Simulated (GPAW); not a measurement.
# STM contrast on YCl3 monolayer

Aim: Tersoff-Hamann images of YCl3 monolayer at several biases.

Method: GPAW, PAW setups; layer in a repeated cell with vacuum, relaxation of atoms and in-plane cell, in the first sound run; inputs show where later runs differ, in GPAW 26.7.0.

Most raw output is cut from this account.

## 1. Starting point

The cell holds 8 atoms: 6 Cl and 2 Y. Cell: a = 7.168 Å, b = 7.168 Å, c = 17.268 Å, α = 90.0°, β = 90.0°, γ = 120.0°. Vacuum lies along c.

## 2. Relaxing the atoms

The atoms are relaxed first, since the surface dipole, and with it the work function, follows the positions of the outer layers.

run.py reads:

```python
import json
import numpy as np
from ase import Atoms
from ase.filters import FrechetCellFilter
from ase.optimize import BFGS
from gpaw import GPAW, PW

slab = Atoms(
    ['Cl', 'Cl', 'Cl', 'Y', 'Y', 'Cl', 'Cl', 'Cl'],
    positions=[
        [4.58720, 0.00000, 7.00000],
        [-2.29360, 3.97263, 7.00000],
        [1.29015, 2.23461, 7.00000],
        [-0.00000, 4.13816, 8.63419],
        [3.58375, 2.06908, 8.63419],
        [2.58030, 0.00000, 10.26838],
        [-1.29015, 2.23461, 10.26838],
        [2.29360, 3.97263, 10.26838]],
    cell=[[7.1675, 0.0, 0.0], [-3.58375, 6.20724, 0.0], [0.0, 0.0, 17.2684]],
    pbc=[True, True, True])

slab.calc = GPAW(mode=PW(600), xc='PBE', kpts={'size': (6, 6, 1), 'gamma': True},
                 occupations={'name': 'fermi-dirac', 'width': 0.05}, nbands='160%',
                 convergence={'density': 1e-05}, maxiter=200,
                 symmetry={'tolerance': 1e-3}, txt='slab.txt')
result = {}
# The in-plane cell is free; stress needs a cell that repeats along all three vectors
path = []
opt = BFGS(FrechetCellFilter(slab, mask=[1, 1, 0, 0, 0, 1]), maxstep=0.2)
opt.attach(lambda: path.append((slab.get_potential_energy(), slab.positions.tolist(), slab.get_forces().tolist())))
result['relaxed'] = bool(opt.run(fmax=0.02, steps=45))
result['path'] = path
result['cell'] = slab.cell.tolist()
print('in-plane lattice', slab.cell.cellpar().round(4)[[0, 1, 5]])
energy = slab.get_potential_energy()
fermi = slab.calc.get_fermi_level()
v = slab.calc.get_electrostatic_potential().mean((0, 1)) - fermi
n = slab.calc.get_pseudo_density().mean((0, 1))
L = slab.cell[2, 2]
z = np.arange(len(v)) * L / len(v)
low, high = slab.positions[:, 2].min(), slab.positions[:, 2].max()
below, above = np.interp([low - 4.8, high + 4.8], z, v)
slopes = [np.interp(x, z, np.gradient(v, z)) for x in (low - 4.8, high + 4.8)]
eps = np.array([[slab.calc.get_eigenvalues(k, s) for k in range(len(slab.calc.get_ibz_k_points()))]
                for s in range(slab.calc.get_number_of_spins())]) - fermi
top, bottom = eps[eps < 0].max(), eps[eps > 0].min()
dipole = slab.get_dipole_moment()[2]
print(f'energy {energy:.4f} eV, Fermi level {fermi:.4f} eV, dipole {dipole:.5f} e A')
print(f'potential 4.8 A off the faces, from the Fermi level: lower {below:.4f} eV, upper {above:.4f} eV')
print(f'slope of the potential there: lower {slopes[0]:.5f}, upper {slopes[1]:.5f} eV/A')
print(f'nearest levels on the mesh: {top:.4f} and {bottom:.4f} eV')
print('magnetic moment', round(slab.get_magnetic_moment(), 3))
result.update(energy=energy, fermi=fermi, dipole=dipole, below=below, above=above, slopes=slopes, edges=[top, bottom],
              z=z.tolist(), v=v.tolist(), n=n.tolist(), positions=slab.positions.tolist(),
              forces=slab.get_forces(apply_constraint=False).tolist(), moments=slab.get_magnetic_moments().tolist())
json.dump(result, open('result.json', 'w'))
```

Command:

```
OMP_NUM_THREADS=1 OPENBLAS_NUM_THREADS=1 python run.py
```

The job ended after 29 min (1 thread of Arm Neoverse V1, shared host; peak memory 0.98 GiB).

This step gave:

- dipole along the normal: -5.35e-4 e·Å
- levels nearest the Fermi level on the mesh: -2.878, 2.259 eV from the Fermi level

The electrostatic potential energy of an electron (without an applied field's), less the Fermi level, planar mean by z:

```tsv
z (Å)	electrostatic potential energy of an electron (without an applied field's), less the Fermi level, planar mean (eV)
0.0	5.51
0.5	5.51
1.0	5.51
1.5	5.51
2.0	5.51
2.5	5.51
3.0	5.51
3.5	5.51
4.0	5.51
4.5	5.51
5.0	5.49
5.5	5.38
6.0	4.80
6.5	1.67
7.0	-8.70
7.5	-5.20
8.0	-2.51
8.5	-7.37
9.0	-5.11
9.5	-2.20
10.0	-9.44
10.5	-3.18
11.0	3.74
11.5	5.19
12.0	5.45
12.5	5.50
13.0	5.51
13.5	5.51
14.0	5.51
14.5	5.51
15.0	5.51
15.5	5.51
16.0	5.51
16.5	5.51
17.0	5.51
```

The pseudo valence density, planar mean oscillates, so the rows of the table below give means over windows of 1 Å about each position, cut where the curve ends. Its maxima inside the range that stand out by 2 % of the span (Å: e/Å³): 6.9: 0.339, 7.4: 0.365, 8.6: 0.447, 9.9: 0.365, 10.4: 0.339. Its minima: 7.0: 0.326, 7.9: 0.263, 9.3: 0.263, 10.2: 0.326.

Pseudo valence density, planar mean against z; means over each step:

```tsv
z (Å)	pseudo valence density, planar mean (e/Å³)
3	2.9e-6
4	8.4e-5
5	0.00247
6	0.0682
7	0.319
8	0.316
9	0.342
10	0.335
11	0.136
12	0.00619
13	2.0e-4
14	7.2e-6
```

The relaxation lowered the energy of the cell by 0.989 eV (energies extrapolated to zero smearing; the optimiser's log prints free energies). The largest force left on a free atom is 0.017 eV/Å.

## 3. Plane waves, PBE

With the geometry fixed, the planar mean of the potential gives the vacuum level on each side.

This step: GPAW, PAW setups; slab in vacuum (GPAW 26.7.0).

The cell differs from the one that the last finished run ended in (c 17.268 → 16.994 Å).

run.py reads:

```python
import json
import numpy as np
from ase import Atoms
from ase.dft.stm import STM
from gpaw import GPAW, PW

slab = Atoms(
    ['Cl', 'Cl', 'Cl', 'Y', 'Y', 'Cl', 'Cl', 'Cl'],
    positions=[
        [4.34880, 0.00000, 7.00000],
        [-2.17440, 3.76617, 7.00000],
        [1.30472, 2.25985, 7.00000],
        [-0.00000, 4.01735, 8.49705],
        [3.47912, 2.00867, 8.49705],
        [2.60944, -0.00000, 9.99410],
        [-1.30472, 2.25985, 9.99410],
        [2.17440, 3.76617, 9.99410]],
    cell=[[6.95825, 0.0, 0.0], [-3.47912, 6.02602, 0.0], [0.0, 0.0, 16.9941]],
    pbc=[True, True, False])

slab.calc = GPAW(mode=PW(400), xc='PBE', kpts={'size': (6, 6, 1), 'gamma': True},
                 occupations={'name': 'fermi-dirac', 'width': 0.05}, nbands='160%',
                 convergence={'density': 1e-05}, maxiter=200,
                 poissonsolver={'dipolelayer': 'xy'},
                 symmetry={'tolerance': 1e-3}, txt='slab.txt')
result = {}
energy = slab.get_potential_energy()
fermi = slab.calc.get_fermi_level()
v = slab.calc.get_electrostatic_potential().mean((0, 1)) - fermi
n = slab.calc.get_pseudo_density().mean((0, 1))
L = slab.cell[2, 2]
z = np.arange(len(v)) * L / len(v)
low, high = slab.positions[:, 2].min(), slab.positions[:, 2].max()
below, above = np.interp([low - 4.8, high + 4.8], z, v)
slopes = [np.interp(x, z, np.gradient(v, z)) for x in (low - 4.8, high + 4.8)]
eps = np.array([[slab.calc.get_eigenvalues(k, s) for k in range(len(slab.calc.get_ibz_k_points()))]
                for s in range(slab.calc.get_number_of_spins())]) - fermi
top, bottom = eps[eps < 0].max(), eps[eps > 0].min()
dipole = slab.get_dipole_moment()[2]
print(f'energy {energy:.4f} eV, Fermi level {fermi:.4f} eV, dipole {dipole:.5f} e A')
print(f'potential 4.8 A off the faces, from the Fermi level: lower {below:.4f} eV, upper {above:.4f} eV')
print(f'slope of the potential there: lower {slopes[0]:.5f}, upper {slopes[1]:.5f} eV/A')
print(f'nearest levels on the mesh: {top:.4f} and {bottom:.4f} eV')
print('magnetic moment', round(slab.get_magnetic_moment(), 3))
result.update(energy=energy, fermi=fermi, dipole=dipole, below=below, above=above, slopes=slopes, edges=[top, bottom],
              z=z.tolist(), v=v.tolist(), n=n.tolist(), positions=slab.positions.tolist(),
              forces=slab.get_forces(apply_constraint=False).tolist(), moments=slab.get_magnetic_moments().tolist())

# Images need the states of the whole zone, up to time reversal
slab.calc = slab.calc.fixed_density(symmetry={'point_group': False}, txt='states.txt', nbands='220%',
                                    convergence={'bands': 'CBM+0.8'})
stm = STM(slab)
result['stm'] = []
for bias in [-0.5, 0.5]:
    height = high + 3.5
    current = stm.get_averaged_current(bias, height)
    x, y, h = stm.scan(bias, current)
    i, f = divmod(height / L * stm.ldos.shape[2], 1)
    I = abs((1 - f) * stm.ldos[:, :, int(i)] + f * stm.ldos[:, :, int(i) + 1])
    print(f'bias {bias} V: mean current at 3.5 A {current:.4e}, corrugation {np.ptp(h):.4f} A')
    result['stm'].append(dict(bias=bias, current=current, h=(h - high).tolist(), I=I.tolist()))
json.dump(result, open('result.json', 'w'))
```

It took 7.1 min on 1 thread; peak memory 0.86 GiB.

Numbers from this step:

```yaml
dipole_along_the_normal: 6.35e-5 e·Å
levels_nearest_the_fermi_level_on_the_mesh: -2.601, 2.536 eV from the Fermi level
upper_work_function: 5.788 eV
lower_work_function: 5.788 eV
upper_ionisation_energy: 8.390 eV
```

Electrostatic potential energy of an electron (without an applied field's), less the Fermi level, planar mean against z:

z (Å), electrostatic potential energy of an electron (without an applied field's), less the Fermi level, planar mean (eV) and a bar from the least value:
```
      0.0        5.8 ##############################
      0.5        5.8 ##############################
      1.0        5.8 ##############################
      1.5        5.8 ##############################
      2.0        5.8 ##############################
      2.5        5.8 ##############################
      3.0        5.8 ##############################
      3.5        5.8 ##############################
      4.0        5.8 ##############################
      4.5        5.8 ##############################
      5.0        5.8 ##############################
      5.5        5.6 ##############################
      6.0        4.6 ############################
      6.5       -0.2 ###################
      7.0      -10.0 
      7.5       -3.0 #############
      8.0       -3.4 #############
      8.5       -7.6 #####
      9.0       -3.3 #############
      9.5       -3.0 #############
     10.0      -10.0 
     10.5        0.0 ###################
     11.0        4.7 ############################
     11.5        5.6 ##############################
     12.0        5.8 ##############################
     12.5        5.8 ##############################
     13.0        5.8 ##############################
     13.5        5.8 ##############################
     14.0        5.8 ##############################
     14.5        5.8 ##############################
     15.0        5.8 ##############################
     15.5        5.8 ##############################
     16.0        5.8 ##############################
     16.5        5.8 ##############################
```

The pseudo valence density, planar mean by z:

z (Å), pseudo valence density, planar mean (e/Å³) and a bar from the least value:
```
     0.00      0.000 
     0.64      0.000 
     1.06      0.000 
     1.70      0.000 
     2.34      0.000 
     2.97      0.000 
     3.40      0.000 
     4.04      0.000 
     4.67      0.001 
     5.31      0.007 #
     5.74      0.030 ##
     6.37      0.212 ################
     7.01      0.325 #########################
     7.43      0.348 ###########################
     8.07      0.299 #######################
     8.71      0.392 ##############################
     9.35      0.289 ######################
     9.77      0.361 ############################
    10.41      0.309 ########################
    11.05      0.060 #####
    11.47      0.014 #
    12.11      0.002 
    12.75      0.000 
    13.38      0.000 
    13.81      0.000 
    14.45      0.000 
    15.08      0.000 
    15.72      0.000 
    16.14      0.000 
    16.78      0.000
```

The layer is gapped, so the Fermi level lies somewhere inside the gap, set by smearing and numerics, and these work functions are no property of the material; the band edges below the vacuum level are. The potential is flat to 4.6e-5 eV/Å where it is read, so the vacuum is wide enough. At -0.5 and 0.5 V the search found no usable constant-current contour near the set height, since the window lies inside the gap and carries no current, so the printed corrugation is no image; it is left out.

## 4. A changed run

One more run, with changed settings.

Edit run.py of step 3 so:

```diff
@@ -3,3 +3,2 @@
 from ase import Atoms
-from ase.dft.stm import STM
 from gpaw import GPAW, PW
@@ -20,5 +19,5 @@
 
-slab.calc = GPAW(mode=PW(400), xc='PBE', kpts={'size': (6, 6, 1), 'gamma': True},
+slab.calc = GPAW(mode=PW(400), xc='PBE', kpts={'size': (1, 1, 1), 'gamma': True},
                  occupations={'name': 'fermi-dirac', 'width': 0.05}, nbands='160%',
-                 convergence={'density': 1e-05}, maxiter=200,
+                 convergence={'density': 1e-05}, maxiter=75,
                  poissonsolver={'dipolelayer': 'xy'},
@@ -47,16 +46,2 @@
               forces=slab.get_forces(apply_constraint=False).tolist(), moments=slab.get_magnetic_moments().tolist())
-
-# Images need the states of the whole zone, up to time reversal
-slab.calc = slab.calc.fixed_density(symmetry={'point_group': False}, txt='states.txt', nbands='220%',
-                                    convergence={'bands': 'CBM+0.8'})
-stm = STM(slab)
-result['stm'] = []
-for bias in [-0.5, 0.5]:
-    height = high + 3.5
-    current = stm.get_averaged_current(bias, height)
-    x, y, h = stm.scan(bias, current)
-    i, f = divmod(height / L * stm.ldos.shape[2], 1)
-    I = abs((1 - f) * stm.ldos[:, :, int(i)] + f * stm.ldos[:, :, int(i) + 1])
-    print(f'bias {bias} V: mean current at 3.5 A {current:.4e}, corrugation {np.ptp(h):.4f} A')
-    result['stm'].append(dict(bias=bias, current=current, h=(h - high).tolist(), I=I.tolist()))
 json.dump(result, open('result.json', 'w'))
```

Elapsed: 15 s, on 1 thread; peak memory 0.29 GiB.

The run finished. A setting was moved off its sound value on purpose, so it serves as a test and not as the result.

The fault put into the input: one k-point (kpts = [1, 1]).

Side by side:

```tsv
quantity	this run	sound run	difference
upper work function (eV)	5.6325	5.7884	-0.156
lower work function (eV)	5.6325	5.7884	-0.156
upper ionisation energy (eV)	8.4635	8.3897	0.0738
```

The two runs differ clearly in the lower work function: 5.63 eV against 5.79 eV.

## 5. Results

| Property | Result |
| --- | --- |
| work function, both faces (Fermi level placed in the gap by the smearing) | 5.79 eV |
| ionisation energy from the upper face (highest filled level on the mesh) | 8.39 eV |
| electron affinity from the upper face (lowest empty Kohn-Sham level on the mesh) | 3.25 eV |
| dipole along the normal | 6.4e-5 e Å, near the numerical noise |

With plane waves and PBE the ionisation energy from the upper face is 8.39 eV and the Kohn-Sham electron affinity 3.25 eV. The levels nearest the Fermi level on the mesh lie 5.14 eV apart, so the slab is gapped there: the smearing puts the Fermi level inside the gap, and from either face the ionisation energy is the work function plus 2.6 eV. Both are Kohn-Sham levels on the mesh, and semilocal gaps are too small, so the affinity tends to come out too large and the ionisation energy too small. The layer's cell and atoms come from the relaxation; spin-orbit coupling and temperature are left out.

[Logs are printed without paths, hosts, clocks, repeated set-up lines and the standing remarks that a program may print on its own settings, such as how far it seeks lower states.]

[Hosts, paths, dates, database ids (printed as entryN), source tags and the programs' standing remarks are cut or masked in the printed files.]
